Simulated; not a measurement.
**From PBEsol to G0W0: PtSSe/PtSSe (1T bilayer)**

Wanted: the fundamental gap of PtSSe/PtSSe (1T bilayer) with a many-body correction, and what it costs.

Program: an electronic-structure code. Level of theory: PBEsol, then G0W0 on it, plane waves, PAW. Results are calculated unless marked as measured.

Most raw output is cut from this account.

**1. Starting point**

The cell holds 6 atoms: 2 Pt, 2 S and 2 Se. Cell: a = 3.660 Å, b = 3.660 Å, c = 43.400 Å, α = 90.0°, β = 90.0°, γ = 120.0°. Regions: layer 1 (PtSSe), 3 atoms (1 Pt, 1 S and 1 Se); layer 2 (PtSSe), 3 atoms (1 Pt, 1 S and 1 Se). Vacuum lies along c.

The start is a generated structure, not a measured one. At the settings of the band run the largest force is still 0.08 eV/Å. Spin-orbit coupling is left out unless a step names it. The Coulomb interaction is cut off across the vacuum.

**2. Relaxation**

A relaxation at this level of theory: leftover forces would pass straight into the levels.

This step: DFT, PBEsol-D3(BJ), plane waves, PAW; PAW set soft_1.

Input file input.yaml:

```yaml
crystal:
  lattice:
    - [3.66, 0.0, 0.0]
    - [-1.83, 3.1696529779, 0.0]
    - [0.0, 0.0, 43.4]
  atoms:
    - { symbol: Pt, position: [0.0, 0.0, 0.4359447004] }
    - { symbol: S, position: [0.3333333333, 0.6666666667, 0.465437788] }
    - { symbol: Se, position: [0.6666666667, 0.3333333333, 0.4064516129] }
    - { symbol: Pt, position: [0.6666666667, 0.3333333333, 0.5640552996] }
    - { symbol: S, position: [0.3333333333, 0.6666666667, 0.534562212] }
    - { symbol: Se, position: [0.0, 0.0, 0.5935483871] }
  periodic: [true, true, false]
kpoints:
  mp_grid: { grid: [6, 6, 1] }
hamiltonian:
  xc: pbesol
  dispersion: d3bj
  pseudopotentials: { kind: paw, paw: { folder: soft_1 }, xc_functional: pbe }
scf:
  occupations: { method: fermi_dirac, width: 0.02 }
relax:
  f_tol: 0.01
  max_steps: 100
  cell: {}
output:
  write_density: true
  write_potential: true
  elf: true
  volumetric_format: npy
```

Run with:

```bash
dft run input.yaml --threads 8 --pin off --max-ram 17510MiB --backend cpu --events-out ev --progress --plain --runs-dir out
```

Elapsed: 12 s, on 8 threads of Arm Neoverse V1, shared host; peak memory 1.2 GiB.

Step by step:

```
step  energy less that of the first step (eV)  largest force component (eV/Å)  volume (Å³)
   1                                   0.0000                          1.2676       503.48
   2                                  -0.1949                          0.3890       488.24
   3                                  -0.2143                          0.0294       486.11
   4                                  -0.2151                          0.0124       484.19
   5                                  -0.2152                          0.0084       483.91
  6*                                  -0.2139                          0.0081       483.91
```

Relaxation steps marked * repeat the geometry before them on a plane-wave basis chosen anew for their cell, so energy and pressure can jump there.

The run keeps the 12 symmetry operations that it works with, so distortions that break them were not tested.

```
cell as run  before  after  change
      a (Å)   3.660  3.588  -2.0 %
      b (Å)   3.660  3.588  -2.0 %
```

The atoms that moved most (Å, along periodic axes as changes of fractional coordinates times the final cell, across vacuum about the mean position):

```
atom     dx     dy      dz  length
  S2  0.000  0.000  -0.155   0.155
  S5  0.000  0.000   0.155   0.155
 Se6  0.000  0.000   0.134   0.134
 Se3  0.000  0.000  -0.134   0.134
 Pt4  0.000  0.000   0.074   0.074
 Pt1  0.000  0.000  -0.074   0.074
```

Final coordinates:

```xyz
6
Lattice="3.5882 0.0000 0.0000 -1.7941 3.1074 0.0000 0.0000 0.0000 43.4000" Properties=species:S:1:pos:R:3
Pt    0.0000    0.0000   18.8462
S     0.0000    2.0716   20.0446
Se    1.7941    1.0358   17.5060
Pt    1.7941    1.0358   24.5538
S     0.0000    2.0716   23.3554
Se    0.0000    0.0000   25.8940
```

**3. Bands along the symmetry lines**

Levels along a band path, at the cheap level, show where the edges lie and whether the meshes to come will hold them.

This step: DFT, PBEsol, plane waves, PAW; PAW set soft_1.

The cell differs from the one that the last finished run ended in (c 43.400 → 40.000 Å).

Input file input.yaml:

```yaml
crystal:
  lattice:
    - [3.5881508399, 0.0, 0.0]
    - [-1.7940754199, 3.10742978, 0.0]
    - [0.0, 0.0, 40.0]
  atoms:
    - { symbol: Pt, position: [0.0, 0.0, 0.4286556576] }
    - { symbol: S, position: [0.3333333333, 0.6666666667, 0.4586162139] }
    - { symbol: Se, position: [0.6666666667, 0.3333333333, 0.3951504528] }
    - { symbol: Pt, position: [0.6666666667, 0.3333333333, 0.5713443424] }
    - { symbol: S, position: [0.3333333333, 0.6666666667, 0.5413837861] }
    - { symbol: Se, position: [0.0, 0.0, 0.6048495472] }
  periodic: [true, true, false]
kpoints:
  mp_grid: { grid: [6, 6, 1] }
  band_path:
    path:
      - [0, 0, 0]
      - [0.5, 0, 0]
      - [0.3333333333333, 0.3333333333333, 0]
      - [0, 0, 0]
    npoints: 10
hamiltonian:
  xc: pbesol
  pseudopotentials: { kind: paw, paw: { folder: soft_1 }, xc_functional: pbe }
scf:
  occupations: { method: fermi_dirac, width: 0.02 }
  n_extra_bands: 6
output:
  eigenvalues: true
  forces: true
  stress: true
  write_density: true
  write_potential: true
  elf: true
  volumetric_format: npy
```

Elapsed: 4.7 s, on 8 threads; peak memory 1.2 GiB; 34 s of CPU time.

Numbers from this step:

```
filled bands                    : 40
gap                             : 0.7919 eV
valence top at                  : k = (0.100, 0.100, 0.000)
conduction bottom at            : k = (0.250, 0.000, 0.000)
least direct gap                : 1.012 eV
cell height                     : 40 Å
thickness between outer atoms   : 8.388 Å
ionisation potential (top face) : 5.037 eV
electron affinity (top face)    : 4.245 eV
```

The gap is indirect, with the least direct gap 0.22 eV higher.

Electronic bands along the path, in eV, zero at the top of the highest nominally filled band:

```
  point  band 37  band 38  band 39  band 40  band 41  band 42  band 43  band 44
      Γ    -0.76    -0.68    -0.68    -0.55     2.55     2.55     2.66     2.66
halfway    -1.14    -1.02    -0.95    -0.39     0.79     1.23     2.07     2.19
      M    -2.55    -2.53    -2.36    -1.71     2.00     2.21     2.25     2.39
halfway    -2.06    -1.86    -1.62    -1.20     1.32     1.56     1.88     1.99
      K    -1.64    -1.64    -1.61    -1.09     0.95     1.26     1.60     1.60
halfway    -1.39    -1.23    -0.85    -0.25     1.21     1.22     1.39     1.68
      Γ    -0.76    -0.68    -0.68    -0.55     2.55     2.55     2.66     2.66
```

ELF in the ca plane at fractional y = 0.000, with atoms of Pt and Se within 0.2 Å of it. It is the smooth field of the valence electrons, not physical close to the nuclei.

Ten even steps from '0' (0.00) to '9' (0.75), each cell a mean:
```
00000000000000000001347777642000000000025863
00000000000000000123344665332100001122124899
00000000000000012456664333566520014565433578
00000000000000025788875324688851037998533333
00000000000000125899875224789861048999534332
00000000000000013678875334677641026787433456
00000000000000001234554454444310012343324799
00000000000000000012335776432100000001125886
00000000000000000001357777742000000000025741
```
Columns run along c (16.0 Å, from fractional 0.21 to 0.61 of the cell), rows up along a (3.6 Å). Atoms in or near the plane, at fractional coordinates: Pt at (0.43, 0.00), Se at (0.60, 0.00).

Electrostatic potential energy in the ca plane at fractional y = 0.000, with atoms of Pt and Se within 0.2 Å of it. With pseudopotentials it is smooth inside the atoms' cores, unlike the true potential.

Values in eV, 5 rows by 16 columns, each cell a mean:
```
 -6 -42 -31  -2   0   0  -1  -5 -17 -15  -1   0   0   0   0   0
 -6 -11  -8  -3   0  -1  -5  -7  -9  -5  -1   0   0   0   0   0
-10  -4  -6  -5   0  -2  -8 -12  -5  -2   0   0   0   0   0   0
 -5 -19 -13  -2   0  -1  -4  -6 -13  -9  -1   0   0   0   0   0
 -7 -46 -36  -2   0   0  -1  -5 -14 -14  -2   0   0   0   0   0
```
Columns run along c (16.0 Å, from fractional 0.39 to 0.79 of the cell; values clipped at the 3rd and 97th percentile), rows up along a (3.6 Å). Atoms in or near the plane, at fractional coordinates: Pt at (0.43, 0.00), Se at (0.60, 0.00).

**4. G0W0 on the 6×6×1 mesh**

G0W0 replaces the xc potential by the self-energy, built once from these orbitals. Only a window of levels is corrected, while the sums run over the empty bands that the input names. This step takes PAW set soft_1 files.

This step: G0W0 on PBEsol, plane waves, PAW; PAW set soft_1.

input.yaml, the sections that differ from step 3:

```yaml
kpoints:
  mp_grid: { grid: [6, 6, 1] }
scf:
  occupations: { method: fixed }
  convergence: { dr2_threshold: 1.0e-10 }
gw:
  n_empty_bands: 657
  ecut_chi: 75.0
  qp_bands: [v2, c2]
  qp_kpoints: band_edges
  screening: { model: contour_deformation }
# crystal, hamiltonian: as in step 3
# output: removed
```

It took 5.1 min on 8 threads; peak memory 8.9 GiB.

Numbers from this step:

- bands summed: 697
- plane waves in the screening matrix: 711
- q-points in the mesh: 36
- G0W0 gap on the mesh: 1.705 eV
- k of the valence top: 0, 0.1667, 0
- k of the conduction bottom: 0.3333, 0.3333, 0
- starting gap on the mesh: 0.9921 eV
- Z at the valence top: 0.7117
- Z at the conduction bottom: 0.7204
- least direct G0W0 gap on the computed points: 1.863 eV

The gap on the mesh goes from 0.99 eV to 1.70 eV, a correction of +0.71 eV. Between the two edge states, bare exchange in place of the xc potential would open the gap by 5.53 eV, and correlation takes back 4.81 eV. The start differs from the 0.79 eV found before because this mesh misses an edge.

Limits: finite bands, cutoff and mesh; coarse mesh for a sheet; no spin polarisation; d states lean on the start; no spin-orbit coupling. v1 is the top filled band, c1 the lowest empty one. The levels before and after the correction (eV, zero at the valence-band top of each column):

```
           conduction bottom  valence top
Kohn-Sham               0.99         0.00
     G0W0               1.70         0.00
```

```
                        level  occupation  energy (eV)
Kohn-Sham      (0 0.167 0) v2           2       -0.653
Kohn-Sham      (0 0.167 0) v1           2        0.000
Kohn-Sham      (0 0.167 0) c1           0        1.184
Kohn-Sham      (0 0.167 0) c2           0        1.392
Kohn-Sham  (0.333 0.333 0) v2           2       -1.576
Kohn-Sham  (0.333 0.333 0) v1           2       -1.056
Kohn-Sham  (0.333 0.333 0) c1           0        0.992
Kohn-Sham  (0.333 0.333 0) c2           0        1.301
     G0W0      (0 0.167 0) v2           2       -0.682
     G0W0      (0 0.167 0) v1           2        0.000
     G0W0      (0 0.167 0) c1           0        1.863
     G0W0      (0 0.167 0) c2           0        2.105
     G0W0  (0.333 0.333 0) v2           2       -1.624
     G0W0  (0.333 0.333 0) v1           2       -1.071
     G0W0  (0.333 0.333 0) c1           0        1.705
     G0W0  (0.333 0.333 0) c2           0        1.996
```

The parts of the quasiparticle energy at the two band edges (eV; QP = start + Σx + Σc − Vxc):

```
 run               edge  start      Σx     Σc     Vxc     Z     QP
G0W0        valence top  -5.07  -20.37   1.83  -18.38  0.71  -5.23
G0W0  conduction bottom  -4.08  -16.36  -2.99  -19.89  0.72  -3.53
```

**5. Spin-orbit coupling**

Spin-orbit coupling can split or shift the edges; a non-collinear run measures by how much.

This step: DFT, PBEsol with spin-orbit coupling, plane waves, PAW; PAW set soft_1.

input.yaml, as its differences from that of step 4:

```diff
@@ -15,13 +15,23 @@
   mp_grid: { grid: [6, 6, 1] }
+  band_path:
+    path:
+      - [0.0, 0.0, 0.0]
+      - [0.5, 0.0, 0.0]
+      - [0.3333333333, 0.3333333333, 0.0]
+      - [0.1, 0.1, 0.0]
+      - [0.25, 0.0, 0.0]
+      - [0.2, 0.0, 0.0]
+    npoints: 1
 hamiltonian:
   xc: pbesol
-  pseudopotentials: { kind: paw, paw: { folder: soft_1 }, xc_functional: pbe }
+  pseudopotentials: { kind: paw_fr, paw: { folder: soft_1 }, xc_functional: pbe }
 scf:
-  occupations: { method: fixed }
-  convergence: { dr2_threshold: 1.0e-10 }
-gw:
-  n_empty_bands: 657
-  ecut_chi: 75.0
-  qp_bands: [v2, c2]
-  qp_kpoints: band_edges
-  screening: { model: contour_deformation }
+  occupations: { method: fermi_dirac, width: 0.02 }
+  n_extra_bands: 12
+magnetization:
+  noncollinear: true
+  spin_orbit: true
+output:
+  eigenvalues: true
+  forces: true
+  stress: true
```

The job ended after 24 s (8 threads; peak memory 3.3 GiB).

This step gave:

| Quantity | Value |
| --- | --- |
| gap | 0.8165 eV |
| valence top at | k = (0.100, 0.100, 0.000) |
| conduction bottom at | k = (0.250, 0.000, 0.000) |
| least direct gap | 1.012 eV |
| cell height | 40 Å |
| thickness between outer atoms | 8.388 Å |
| ionisation potential (top face) | 5.033 eV |
| electron affinity (top face) | 4.216 eV |

The gap stands +0.02 eV against PBEsol.

With spin-orbit coupling the PBEsol gap goes from 0.792 eV to 0.817 eV, a change of +0.025 eV, read at the same corners and edge points and on the mesh. Added to the G0W0 gap, 1.705 eV, it gives 1.729 eV.

**6. Summary of results**

```
PBEsol gap                 : 0.79 eV, indirect
G0W0 gap on the mesh       : 1.70 eV, from k = (0.000, 0.167, 0.000) to k = (0.333, 0.333, 0.000)
with the spin-orbit change : 1.73 eV
GW settings                : 6×6×1 mesh, 657 empty bands, screening to 75 eV, PAW set soft_1 files
known limits               : not at the basis limit; coarse mesh for a sheet; no spin polarisation; d states lean on the start
```

The starting gap on the GW mesh lies 0.20 eV above that of the first step, which used other files or more points, so the gap over the zone is lower by roughly that much. G0W0 changes the gap by +0.71 eV, from 0.99 eV to 1.70 eV on the mesh: the valence edge shifts by −0.16 eV and the conduction edge by +0.55 eV on the run's own scale; in a sheet such absolute shifts are far from their band limit. Z is 0.71 and 0.72 at the edges, as usual for well-defined quasiparticles. The GW step took 5.1 min, about 64 times the 4.7 s of the PBEsol step. The run is at finite bands, cutoff and mesh; with a second rung (305 bands and 41 eV gave 1.63 eV, 697 bands and 75 eV 1.70 eV), a line in one over the bands estimates the limit at 1.76 eV on this mesh. The mesh in the plane is coarse for a sheet; gap and any exciton binding can still move on denser ones. The runs have no spin polarisation. For a closed low-spin shell that is the natural state; where a d or f shell is open it is a constraint, and the gap is then not the crystal's own. With d states at the gap, one-shot GW leans hard on its start.

[Paths, hosts, dates, memory and timing lines, banners, echoed tables and standing remarks are left out of the program output.]

[Logs are printed without paths, hosts, clocks, repeated set-up lines and the standing remarks that a program may print on its own settings, such as how far it seeks lower states.]

[Runs of the session that timed out or met a known fault of the program may be left out.]

[Cells called generated may have been cut or substituted from an entry of the Crystallography Open Database or the Materials Project.]

[Hosts, paths, dates, database ids (printed as entryN), source tags and the programs' standing remarks are cut or masked in the printed files.]
